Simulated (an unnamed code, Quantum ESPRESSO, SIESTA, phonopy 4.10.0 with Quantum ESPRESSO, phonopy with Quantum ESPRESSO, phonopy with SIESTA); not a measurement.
Consider BaSc, space group Pm-3m.

The structure is cubic, space group Pm-3m (No. 221). The conventional cell has a = 4.262 Å, b = 4.262 Å, c = 4.262 Å, α = 90.00°, β = 90.00°, γ = 90.00°. Nearest to Ba lie 8 Sc at 3.69 Å. Nearest to Sc lie 8 Ba at 3.69 Å. Farther neighbours are not listed.

```xyz
2
Lattice="4.2616 0.0000 0.0000 0.0000 4.2616 0.0000 0.0000 0.0000 4.2616" Properties=species:S:1:pos:R:3 pbc="T T T"
Ba    0.0000    0.0000    0.0000
Sc    2.1308    2.1308    2.1308
```

Computed with phonopy 4.10.0 with Quantum ESPRESSO 7.5: DFT PBE, plane waves, GBRV ultrasoft pseudopotentials. Run with X PBE, P GBRV ultrasoft, cutoff 40 Ry, smearing width 0.00735 Ry, 10×10×10 k-mesh, own relaxed cell on, 1×1×1 supercell, displacement 0.02 Å, n displaced cells 2.

No LO-TO term; unit eigenvectors of the mass-weighted matrix.

Give the vibrational modes at Γ at this level of theory.

2 atoms give 6 modes, of which three are translations at zero and 3 are optical. In the optical mode the centre of mass rests, so Sc takes the share M(Ba)/(M(Sc) + M(Ba)) = 75 % of the kinetic energy. The highest mode in this list at Γ lies at 138.2 cm⁻¹.

Modes at Γ, with each element's share of the kinetic energy:

```csv
mode,frequency (cm⁻¹),symmetry,Ba %,Sc %
1,0.0,T1u,75,25
2,0.0,T1u,75,25
3,0.0,T1u,75,25
4,138.2,T1u,25,75
5,138.2,T1u,25,75
6,138.2,T1u,25,75
```

Displacements in mode 5 (138.2 cm⁻¹), the largest set to 1:
```
Ba1  0.00 -0.33  0.00
Sc2  0.00  1.00  0.00
```

Cost of the run (Quantum ESPRESSO, forces on displaced supercells, PBE, BaSc, 2 atoms, k-mesh 10×10×10, supercell 1×1×1): 88 s of wall time on 2 threads of Intel Xeon at 2.70GHz, shared host.

[Host names and launcher messages were left out of these logs when they were recorded.]

[Logs are printed without paths, hosts, clocks, repeated set-up lines and the standing remarks that a program may print on its own settings, such as how far it seeks lower states.]

[Hosts, paths, dates, database ids (printed as entryN), source tags and the programs' standing remarks are cut or masked in the printed files.]
